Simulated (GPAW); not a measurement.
Records of electronic-structure calculations.

### STM contrast on Hf2NOS MXene monolayer

The cell holds 5 atoms: 1 S, 2 Hf, 1 N and 1 O. Its edges and angles: a = 3.286 Å, b = 3.286 Å, c = 23.203 Å, α = 90.0°, β = 90.0°, γ = 120.0°. Vacuum lies along c.

```xyz
5
Lattice="3.2859 0.0000 0.0000 -1.6430 2.8457 0.0000 0.0000 0.0000 23.2028" Properties=species:S:1:pos:R:3
S     0.0000    1.8971    9.0000
Hf    1.6430    0.9486   10.6010
N     0.0000    0.0000   11.9622
Hf    0.0000    1.8971   13.2467
O     1.6430    0.9486   14.2028
```

| Property | Result |
| --- | --- |
| method | GPAW, PAW setups; slab in vacuum (and 1 further level or step) |
| program | GPAW 26.7.0 |
| settings of one run | mode pw, cutoff 500 eV, PBE, k mesh (12, 12), fermi-dirac smearing, smearing width 0.05 eV, nbands 160, dipole on, probe 6.8 Å, height 3.5 Å, vac 9 Å, STM (-0.5, 0.5) V |
| cost | 3 runs, 19 min in all on 1 thread of INTEL XEON PLATINUM 8581C at 2.10GHz (Emerald Rapids), shared host (the runs of this entry) |
| notes | The images are of Tersoff-Hamann type: an s-wave tip, no tip-sample forces, heights closer than in a microscope. The relaxation of atoms and cell ran in a fully periodic cell without the dipole layer, so the atoms of this polar layer felt a small spurious field. The cell holds an odd number of electrons, so without spin polarisation it must come out metallic and without a moment, whatever its true state. The layer’s cell and atoms come from the relaxation; spin-orbit coupling and temperature are left out. |
| work function, upper and lower face | 4.423 and 5.414 eV |
| dipole along the normal | 0.0509 e Å |
| corrugation at -0.5 V | 0.142 Å as printed, 0.090 Å or less without short-wave noise |
| corrugation at 0.5 V | 0.165 Å as printed, 0.089 Å or less without short-wave noise |

At -0.5 V and 0.5 V GPAW's map carries short-wave noise, which can't be real at this height: without waves under 1.5 Å it spans 0.090 Å against 0.14 Å printed and 0.089 Å against 0.16 Å printed. The reading below uses the filtered value, which may still be too high. The tip height varies by 0.089 to 0.090 Å over the cell, much the same at every bias tried. Negative sample bias images filled states, positive bias empty ones.

[Logs are printed without paths, hosts, clocks, repeated set-up lines and the standing remarks that a program may print on its own settings, such as how far it seeks lower states.]

[Hosts, paths, dates, database ids (printed as entryN), source tags and the programs' standing remarks are cut or masked in the printed files.]
